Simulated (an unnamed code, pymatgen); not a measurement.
## Powder indexing, worked

The list is the powder pattern of one crystalline phase, taken with neutrons of λ = 1 Å. Its formula is AlCl2F. Its calculated density is 2.31 g/cm³.

Simulated with pymatgen: kinematic powder neutron diffraction, constant wavelength, bound coherent scattering lengths of natural elements, Lorentz factor 1/(sin² θ cos θ), nuclear scattering alone; isotropic B of 1.22 Å² (Cl), 1.17 Å² (Al) and 0.96 Å² (F). Listed are lines of intensity 1 or more between 2° and 35°.

| 2θ (°) | d (Å) | I |
| --- | --- | --- |
| 9.334 | 6.1449 | 66.0 |
| 11.881 | 4.8311 | 22.1 |
| 12.417 | 4.6233 | 21.5 |
| 16.877 | 3.4073 | 24.2 |
| 18.732 | 3.0724 | 41.7 |
| 19.539 | 2.9467 | 1.2 |
| 20.331 | 2.8330 | 41.2 |
| 22.035 | 2.6163 | 92.2 |
| 22.536 | 2.5589 | 13.1 |
| 23.315 | 2.4745 | 68.9 |
| 23.383 | 2.4674 | 4.2 |
| 23.892 | 2.4155 | 13.6 |
| 24.474 | 2.3590 | 100.0 |
| 24.817 | 2.3269 | 1.8 |
| 26.410 | 2.1888 | 7.5 |
| 26.498 | 2.1817 | 6.5 |
| 27.796 | 2.0816 | 6.2 |
| 27.839 | 2.0785 | 3.9 |
| 28.258 | 2.0483 | 9.5 |
| 29.664 | 1.9532 | 18.2 |
| 30.009 | 1.9313 | 6.5 |
| 30.456 | 1.9036 | 25.1 |
| 31.353 | 1.8504 | 2.0 |
| 31.633 | 1.8345 | 7.5 |
| 31.666 | 1.8326 | 15.3 |
| 32.269 | 1.7992 | 2.3 |
| 33.047 | 1.7580 | 1.7 |
| 33.089 | 1.7559 | 39.9 |
| 33.468 | 1.7365 | 7.9 |
| 33.552 | 1.7323 | 6.2 |
| 34.134 | 1.7036 | 24.6 |
| 34.999 | 1.6628 | 44.5 |

**Task.** Index the lines, give the cell and say what the absences tell of the space group.

The lines index on monoclinic axes, where 1/d² = h²a*² + k²b*² + l²c*² + 2hl a*c* cos β*. Least squares over the listed lines gives a*² = 0.031150, b*² = 0.011696, c*² = 0.026484 and 2a*c* cos β* = 0.016806 Å⁻².

```
2θ (°)  1/d² obs     hkl  1/d² calc
 9.334   0.02648     001    0.02648
11.881   0.04285     110    0.04285
12.417   0.04678     020    0.04678
16.877   0.08614     111    0.08613
18.732   0.10594     002    0.10593
19.539   0.11517  1 1 -2    0.11517
20.331   0.12460     200    0.12460
22.035   0.14609  1 3 -1    0.14609
22.536   0.15272     022    0.15272
23.315   0.16331  2 0 -2    0.16331
23.383   0.16426  2 2 -1    0.16426
23.892   0.17138     220    0.17138
24.474   0.17970     131    0.17970
24.817   0.18469     201    0.18469
26.410   0.20873  1 3 -2    0.20874
26.498   0.21010  2 2 -2    0.21009
27.796   0.23077  1 1 -3    0.23078
27.839   0.23147     221    0.23148
28.258   0.23835     003    0.23835
29.664   0.26211  2 0 -3    0.26212
30.009   0.26811  3 1 -1    0.26811
30.456   0.27596     132    0.27596
31.353   0.29204     310    0.29204
31.633   0.29715  3 1 -2    0.29714
31.666   0.29775     202    0.29776
32.269   0.30890  2 2 -3    0.30890
33.047   0.32355     150    0.32355
33.089   0.32435  1 3 -3    0.32435
33.468   0.33161     113    0.33161
33.552   0.33323  1 5 -1    0.33323
34.134   0.34455     222    0.34454
34.999   0.36168  3 3 -1    0.36168
```

Cell: a = 5.9252 Å, b = 9.2466 Å, c = 6.4260 Å, β = 107.01°; volume 336.7 Å³. Other choices of a and c in the same plane describe the same lattice.

All indices obey h+k=2n, so the lattice is C-centred (C). The space group sets no further condition on zones or rows. Absences alone leave C2, Cm and C2/m; intensities must choose among them.

Z = ρV/(1.6605 M) = 2.31 × 336.7/(1.6605 × 116.89) = 4.01, so Z = 4.

The structure behind the pattern is AlCl2F in C2/m (no. 12):

```csv
site,atom,x,y,z
8j,Cl,0.2455,0.8207,0.7792
4g,Al,1/2,0.3435,0
4i,F,0.8441,0,0.8459
```

The structure is made up (other elements in a known structure type) and was relaxed with DFT (r2SCAN) in that symmetry; it need not be stable.

What the underlying runs cost (AlCl2F), all on 4 threads of AMD EPYC 9B45 (Zen 5), shared host:

| program | run | level | atoms | k-mesh | cutoff | wall time |
| --- | --- | --- | --- | --- | --- | --- |
| pymatgen | neutron powder pattern | – | – | – | – | 0.82 s |
| unnamed code | cell relaxation | r2SCAN | 8 | 6×6×5 | 500 eV | 29 s |

[Logs are printed without paths, hosts, clocks, repeated set-up lines and the standing remarks that a program may print on its own settings, such as how far it seeks lower states.]

[A formula made up here can match a known compound.]
